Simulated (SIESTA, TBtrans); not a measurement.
# 7 layers of MgO(001) between ordered CoFe, Fe at both faces (100) leads (relaxed at zero bias, lead layers held): electron transport, part 3 of 5

Aim: how much does the transmission of 7 layers of MgO(001) between ordered CoFe, Fe at both faces (100) leads (relaxed at zero bias, lead layers held) hang on the level of theory, and what does each level cost? The current runs along the third cell vector; the first and last atoms are layers of the leads.

SIESTA 5.4.2 and TBtrans 5.4.2; PBE, numerical atomic orbitals (DZP), PseudoDojo norm-conserving files converted to PSML; other levels are named step by step (the session's first sound run).

So far. Step 2 (Relaxing the channel): The path lists 6 of the run's 7 geometries; the energy of the last one is missing from the table. From the first geometry to the last the energy changes by -0.110 eV. Step 3 (Bulk run of the lead): SIESTA lists orbital radii in bohr. The longest on the lead's atoms, 6.58 bohr, is 3.48 Å, so two such orbitals overlap up to 6.96 Å; the nearest atoms of layers two apart are 10.20 Å apart.

## 4. Self-consistent junction, 0 V, case PBE, DZP, periodic

This step: PBE, numerical atomic orbitals (DZP), PseudoDojo norm-conserving files converted to PSML; periodic run of the junction (SIESTA 5.4.2).

System of this step: 7 layers of MgO(001) between ordered CoFe, Fe at both faces (100) leads as built, then relaxed. The cell holds 31 atoms: 8 Co, 9 Fe, 7 O and 7 Mg. Its edges and angles: a = 2.857 Å, b = 2.857 Å, c = 40.236 Å, α = 90.0°, β = 90.0°, γ = 90.0°. Regions: left electrode layer, 6 atoms (3 Co and 3 Fe); scattering region, 19 atoms (2 Co, 3 Fe, 7 O and 7 Mg); right electrode layer, 6 atoms (3 Co and 3 Fe). The structure's axis is c.

The junction runs as a periodic cell, and its Hamiltonian is saved for the transmission.

The input, DEV.fdf:

```
SystemLabel DEV
NumberOfAtoms 31
NumberOfSpecies 4
%block ChemicalSpeciesLabel
  1 27 Co
  2 26 Fe
  3 8 O
  4 12 Mg
%endblock ChemicalSpeciesLabel
LatticeConstant 1.0 Ang
%block LatticeVectors
  2.857000 0.000000 0.000000
  0.000000 2.857000 0.000000
  0.000000 0.000000 40.236000
%endblock LatticeVectors
AtomicCoordinatesFormat Ang
%block AtomicCoordinatesAndAtomicSpecies
  0.000000 0.000000 0.714250 1
  1.428500 1.428500 2.142750 2
  0.000000 0.000000 3.571250 1
  1.428500 1.428500 4.999750 2
  0.000000 0.000000 6.428250 1
  1.428500 1.428500 7.856750 2
  0.000000 -0.000000 9.289670 1
  1.428500 1.428500 10.628638 2
  1.428500 1.428500 12.882019 3
  -0.000000 -0.000000 12.840409 4
  -0.000000 -0.000000 15.051690 3
  1.428500 1.428500 15.065036 4
  1.428500 1.428500 17.226778 3
  0.000000 -0.000000 17.222589 4
  0.000000 0.000000 19.404281 3
  1.428500 1.428500 19.410990 4
  1.428500 1.428500 21.579338 3
  -0.000000 0.000000 21.578170 4
  0.000000 0.000000 23.757883 3
  1.428500 1.428500 23.756574 4
  1.428500 1.428500 25.922120 3
  0.000000 -0.000000 25.964352 4
  1.428500 1.428500 28.183658 2
  -0.000000 -0.000000 29.524394 1
  1.428500 1.428500 30.964111 2
  0.000000 0.000000 32.379250 1
  1.428500 1.428500 33.807750 2
  0.000000 0.000000 35.236250 1
  1.428500 1.428500 36.664750 2
  0.000000 0.000000 38.093250 1
  1.428500 1.428500 39.521750 2
%endblock AtomicCoordinatesAndAtomicSpecies
%block DM.InitSpin
  1 1.80
  2 2.60
  3 1.80
  4 2.60
  5 1.80
  6 2.60
  7 1.80
  8 2.60
  23 2.60
  24 1.80
  25 2.60
  26 1.80
  27 2.60
  28 1.80
  29 2.60
  30 1.80
  31 2.60
%endblock DM.InitSpin
XC.Functional GGA
XC.Authors PBE
PAO.BasisSize DZP
PAO.EnergyShift 0.01 Ry
PAO.SplitNorm 0.15
Mesh.Cutoff 300 Ry
ElectronicTemperature 300 K
Spin polarized
MaxSCFIterations 200
SCF.MustConverge true
SCF.DM.Tolerance 0.0001
SCF.H.Tolerance 0.001 eV
SCF.Mixer.Method Pulay
SCF.Mixer.Weight 0.05
SCF.Mixer.History 10
WriteMullikenPop 1
%block kgrid.MonkhorstPack
  10 0 0 0.0
  0 10 0 0.0
  0 0 2 0.0
%endblock kgrid.MonkhorstPack
%block TS.Elecs
  Left
  Right
%endblock TS.Elecs
%block TS.Elec.Left
  HS ELEC.TSHS
  DM-init bulk
  chemical-potential Left
  semi-inf-direction -A3
  electrode-position 1
  bulk true
  Eta 0.0001 eV
  Out-of-core false
  tbt.Out-of-core false
%endblock TS.Elec.Left
%block TS.Elec.Right
  HS ELEC.TSHS
  DM-init bulk
  chemical-potential Right
  semi-inf-direction +A3
  electrode-position end -1
  bulk true
  Eta 0.0001 eV
  Out-of-core false
  tbt.Out-of-core false
%endblock TS.Elec.Right
%block TS.ChemPots
  Left
  Right
%endblock TS.ChemPots
%block TS.ChemPot.Left
  mu V/2
  contour.eq
    begin
      C-Left
      T-Left
    end
%endblock TS.ChemPot.Left
%block TS.Contour.C-Left
  part circle
  from -120.0 eV + V/2 to -10 kT + V/2
  points 40
  method g-legendre
%endblock TS.Contour.C-Left
%block TS.Contour.T-Left
  part tail
  from prev to inf
  points 10
  method g-fermi
%endblock TS.Contour.T-Left
%block TS.ChemPot.Right
  mu -V/2
  contour.eq
    begin
      C-Right
      T-Right
    end
%endblock TS.ChemPot.Right
%block TS.Contour.C-Right
  part circle
  from -120.0 eV - V/2 to -10 kT - V/2
  points 40
  method g-legendre
%endblock TS.Contour.C-Right
%block TS.Contour.T-Right
  part tail
  from prev to inf
  points 10
  method g-fermi
%endblock TS.Contour.T-Right
TS.Elecs.Neglect.Principal true
TS.Contours.Eq.Pole 2.5 eV
%block TS.Contours.nEq
  neq
%endblock TS.Contours.nEq
%block TS.Contour.nEq.neq
  part line
  from -|V|/2 - 5 kT to |V|/2 + 5 kT
  delta 0.02 eV
  method mid-rule
%endblock TS.Contour.nEq.neq
Diag.ParallelOverK true
SaveElectrostaticPotential true
DM.UseSaveDM true
SolutionMethod diagon
TS.HS.Save true
```

Launch:

```
OMP_NUM_THREADS=1 mpirun -n 4 siesta DEV.fdf > periodic.scf0.out
```

The log of the run:

```text
[set-up: chosen lines alone; mixer, timer, moment and ruler lines and repeats of a warning are left out throughout]
                           *  WELCOME TO SIESTA  *
reinit: Reading from file DEV.fdf
reinit: System Label: DEV
Semicore shell(s) with  8 electrons included in the valence for Co
Semicore shell(s) with  8 electrons included in the valence for Fe
Semicore shell(s) with  8 electrons included in the valence for Mg
# WARNING: This information might be incomplete!
siesta: System type = bulk
initatomlists: Number of atoms, orbitals, and projectors:     31   477   453
redata: Spin configuration                          = collinear
redata: Mesh Cutoff                                 =   300.0000 Ry
redata: Max. number of SCF Iter                     =      200
Total number of electrons:   392.000000
siesta: k-grid: Number of k-points = 116
Attempting to read DM from file... Failed...
InitMesh: MESH = 30 x 30 x 432 = 388800
InitMesh: Mesh cutoff (required, used) =   300.000   304.736 Ry
[...]
iscf     Eharris(eV)        E_KS(eV)     FreeEng(eV)     dDmax    Ef(eV) dHmax(eV)
   scf:    1   -77938.378900   -78314.168246   -78314.193984  0.624067 -1.776560 97.161209
   scf:    2   -33710.743697   -64117.003029   -64117.050533  0.961098 -3.724023**********
   scf:    3   -69242.330948   -77565.079966   -77565.132154  0.973250 -2.595401321.910953
   scf:    4   -78516.704254   -78296.764266   -78296.791311  0.341679 -2.722567115.660054
   scf:    5   -78220.639541   -78304.557099   -78304.584601  0.118856 -2.808263117.331776
   scf:    6   -78480.109295   -78420.449078   -78420.473482  0.168942 -3.232428 51.120395
   scf:    7   -78449.789411   -78455.554547   -78455.587278  0.186408 -3.804443 18.527398
   scf:    8   -78449.433941   -78454.992714   -78455.024702  0.069564 -3.954358 23.078586
   scf:    9   -78445.092580   -78453.117557   -78453.150624  0.077435 -4.242470 35.615631
   scf:   10   -78465.167712   -78459.653019   -78459.686348  0.016052 -4.167082 27.133283
   scf:   11   -78469.860480   -78465.586095   -78465.620360  0.018883 -4.049624 15.764721
   scf:   12   -78469.055735   -78468.212725   -78468.245949  0.020325 -3.941365  4.419064
   scf:   13   -78468.369839   -78468.371559   -78468.404322  0.010976 -3.920402  1.217589
   scf:   14   -78468.440318   -78468.412376   -78468.444734  0.005324 -3.919848  1.678043
   scf:   15   -78468.545930   -78468.486280   -78468.517400  0.012927 -3.887887  1.551477
   scf:   16   -78468.597799   -78468.547339   -78468.577361  0.015185 -3.841532  0.415077
   scf:   17   -78468.563137   -78468.555637   -78468.585561  0.002790 -3.838994  0.150353
   scf:   18   -78468.571913   -78468.563896   -78468.593703  0.003139 -3.836098  0.174755
   scf:   19   -78468.588077   -78468.576355   -78468.606111  0.005983 -3.834886  0.146871
   scf:   20   -78468.586425   -78468.581658   -78468.611545  0.003147 -3.835376  0.224435
   scf:   21   -78468.589249   -78468.585562   -78468.615548  0.001821 -3.833413  0.123413
   scf:   22   -78468.587590   -78468.586605   -78468.616645  0.000762 -3.833092  0.072994
   scf:   23   -78468.587733   -78468.587180   -78468.617256  0.000466 -3.832241  0.071817
   scf:   24   -78468.588762   -78468.587995   -78468.618171  0.000930 -3.830773  0.082437
   scf:   25   -78468.590847   -78468.589336   -78468.619740  0.002552 -3.825431  0.107381
   scf:   26   -78468.590345   -78468.589814   -78468.620382  0.001842 -3.821153  0.036625
   scf:   27   -78468.589833   -78468.589825   -78468.620425  0.000326 -3.821140  0.019096
   scf:   28   -78468.589811   -78468.589819   -78468.620432  0.000204 -3.821421  0.017200
   scf:   29   -78468.589827   -78468.589824   -78468.620452  0.000146 -3.820916  0.008284
   scf:   30   -78468.589812   -78468.589819   -78468.620464  0.000176 -3.820741  0.009754
   scf:   31   -78468.589790   -78468.589807   -78468.620480  0.000301 -3.820052  0.010387
   scf:   32   -78468.589791   -78468.589799   -78468.620486  0.000133 -3.819931  0.007065
   scf:   33   -78468.589789   -78468.589794   -78468.620489  0.000080 -3.819733  0.007504
   scf:   34   -78468.589775   -78468.589785   -78468.620491  0.000104 -3.819612  0.007390
   scf:   35   -78468.589783   -78468.589784   -78468.620492  0.000029 -3.819655  0.004269
   scf:   36   -78468.589773   -78468.589778   -78468.620493  0.000057 -3.819551  0.003383
   scf:   37   -78468.589761   -78468.589769   -78468.620494  0.000089 -3.819411  0.003233
   scf:   38   -78468.589749   -78468.589759   -78468.620495  0.000097 -3.819361  0.001221
   scf:   39   -78468.589754   -78468.589757   -78468.620495  0.000026 -3.819374  0.001717
   scf:   40   -78468.589747   -78468.589752   -78468.620496  0.000040 -3.819347  0.001791
   scf:   41   -78468.589733   -78468.589743   -78468.620496  0.000080 -3.819269  0.001114
   scf:   42   -78468.589736   -78468.589739   -78468.620496  0.000028 -3.819232  0.000925
SCF Convergence by DM+H criterion
max |DM_out - DM_in|         :     0.0000283597
max |H_out - H_in|      (eV) :     0.0009248011
SCF cycle converged after 42 iterations
[...]
siesta: E_KS(eV) =           -78468.5897
[...]
Max    0.255738    constrained
[...]
siesta: Final energy (eV):
siesta:  Band Struct. =  -14110.203101
siesta:       Kinetic =   37537.481295
siesta:       Hartree =   86093.424066
siesta:         Edftu =       0.000000
siesta:       Eso     =       0.000000
siesta:    Ext. field =       0.000000
siesta:         Exch. =  -12146.504727
siesta:         Corr. =    -649.244597
siesta:     Bulk bias =       0.000000
siesta:   Exch.-corr. =  -12795.749324
siesta:  Ion-electron = -211993.312983
siesta:       Ion-ion =   22689.567206
siesta:       Ekinion =       0.000000
siesta: D3 dispersion =       0.000000
siesta:         Total =  -78468.589739
siesta:         Fermi =      -3.819232
siesta: Atomic forces (eV/Ang):
siesta:      1    0.000000   -0.000000   -0.011568
siesta:      2    0.000000    0.000000   -0.021120
siesta:      3   -0.000000   -0.000000    0.035348
siesta:      4    0.000000    0.000000    0.010546
siesta:      5   -0.000000    0.000000    0.026848
siesta:      6   -0.000000   -0.000000   -0.176078
siesta:      7    0.000000   -0.000000   -0.131523
siesta:      8   -0.000000    0.000000    0.034699
siesta:      9   -0.000000   -0.000000   -0.016000
siesta:     10   -0.000000   -0.000000   -0.035260
siesta:     11    0.000000    0.000000    0.002135
siesta:     12   -0.000000   -0.000000   -0.042156
siesta:     13   -0.000000    0.000000    0.006008
siesta:     14   -0.000000   -0.000000    0.167485
siesta:     15    0.000000    0.000000    0.005935
siesta:     16   -0.000000    0.000000   -0.140395
siesta:     17   -0.000000    0.000000   -0.006949
siesta:     18   -0.000000    0.000000    0.146158
siesta:     19    0.000000   -0.000000    0.012721
siesta:     20   -0.000000   -0.000000   -0.079190
siesta:     21   -0.000000    0.000000    0.011518
siesta:     22   -0.000000    0.000000    0.255738
siesta:     23   -0.000000    0.000000   -0.010251
siesta:     24    0.000000   -0.000000    0.149079
siesta:     25    0.000000   -0.000000    0.017474
siesta:     26   -0.000000    0.000000    0.031647
siesta:     27   -0.000000    0.000000    0.045290
siesta:     28   -0.000000   -0.000000    0.000305
siesta:     29   -0.000000    0.000000    0.041666
siesta:     30   -0.000000   -0.000000   -0.008217
siesta:     31   -0.000000   -0.000000   -0.031987
siesta: ----------------------------------------
siesta:    Tot   -0.000000   -0.000000    0.289904
[...]
WARNING: BASIS_ENTHALPY and BASIS_HARRIS_ENTHALPY files are deprecated. They will be removed in future releases.
[...]
Mulliken Atomic Populations:
Atom #   charge [q] valence [e]      Sz [e]  Species
     1    -0.008355   17.008355    1.733169  Co
     2     0.008344   15.991656    2.915403  Fe
     3    -0.010432   17.010432    1.730803  Co
     4     0.011862   15.988138    2.919230  Fe
     5    -0.014105   17.014105    1.726335  Co
     6     0.019583   15.980417    2.896245  Fe
     7    -0.061643   17.061643    1.731296  Co
     8     0.108462   15.891538    2.980209  Fe
     9    -0.911644    6.911644    0.033041  O
    10     0.867981    9.132019   -0.057790  Mg
    11    -1.012150    7.012150    0.001777  O
    12     1.003702    8.996298    0.004951  Mg
    13    -1.015990    7.015990    0.000155  O
    14     1.011781    8.988219    0.000020  Mg
    15    -1.013923    7.013923    0.000048  O
    16     1.013284    8.986716    0.000095  Mg
    17    -1.016045    7.016045    0.000159  O
    18     1.011498    8.988502    0.000029  Mg
    19    -1.011464    7.011464    0.001826  O
    20     1.003554    8.996446    0.004899  Mg
    21    -0.914999    6.914999    0.032898  O
    22     0.869417    9.130583   -0.057162  Mg
    23     0.108724   15.891276    2.984294  Fe
    24    -0.061322   17.061322    1.729867  Co
    25     0.017963   15.982037    2.893854  Fe
    26    -0.014322   17.014322    1.726163  Co
    27     0.011820   15.988180    2.918396  Fe
    28    -0.010328   17.010328    1.731431  Co
    29     0.009259   15.990741    2.915361  Fe
    30    -0.009192   17.009192    1.733052  Co
    31     0.008682   15.991318    2.920473  Fe
-------------------------------------------
 Total     0.000000               40.150526
[...]
Job completed
Job completed
```

Elapsed: 15 min, on 4 MPI ranks of Arm Neoverse V2, shared host; peak memory 1.3 GiB.

Numbers from this step:

| Item | Value |
| --- | --- |
| free energy | -78468.6205 eV |
| Fermi energy | -3.819 eV |
| orbitals | 477 |

Mulliken moment by element, in μB:

| element | atoms | mean | spread (r.m.s.) | least | largest |
| --- | --- | --- | --- | --- | --- |
| Co | 8 | 1.73 | 0.00 | 1.73 | 1.73 |
| Fe | 9 | 2.93 | 0.03 | 2.89 | 2.98 |
| O | 7 | 0.01 | 0.01 | 0.00 | 0.03 |
| Mg | 7 | -0.02 | 0.03 | -0.06 | 0.01 |

The atoms farthest from the mean of their element:

| atom | x, y, z (Å) | Mulliken moment (μB) |
| --- | --- | --- |
| Fe23 | 1.43, 1.43, 28.18 | 2.98 |
| Fe8 | 1.43, 1.43, 10.63 | 2.98 |
| Mg10 | 0.00, 0.00, 12.84 | -0.06 |
| Mg22 | 0.00, 0.00, 25.96 | -0.06 |
| Fe25 | 1.43, 1.43, 30.96 | 2.89 |
| Fe6 | 1.43, 1.43, 7.86 | 2.90 |
| O9 | 1.43, 1.43, 12.88 | 0.03 |
| O21 | 1.43, 1.43, 25.92 | 0.03 |

This run is periodic; the leads' self-energies come in only at the next step.

(Part 3 of 5 ends here.)

[Logs are printed without paths, hosts, clocks, repeated set-up lines and the standing remarks that a program may print on its own settings, such as how far it seeks lower states.]

[Hosts, paths, dates, database ids (printed as entryN), source tags and the programs' standing remarks are cut or masked in the printed files.]

[The hand estimate by Mott's formula is printed only where it lies within 25 % of the full integral.]
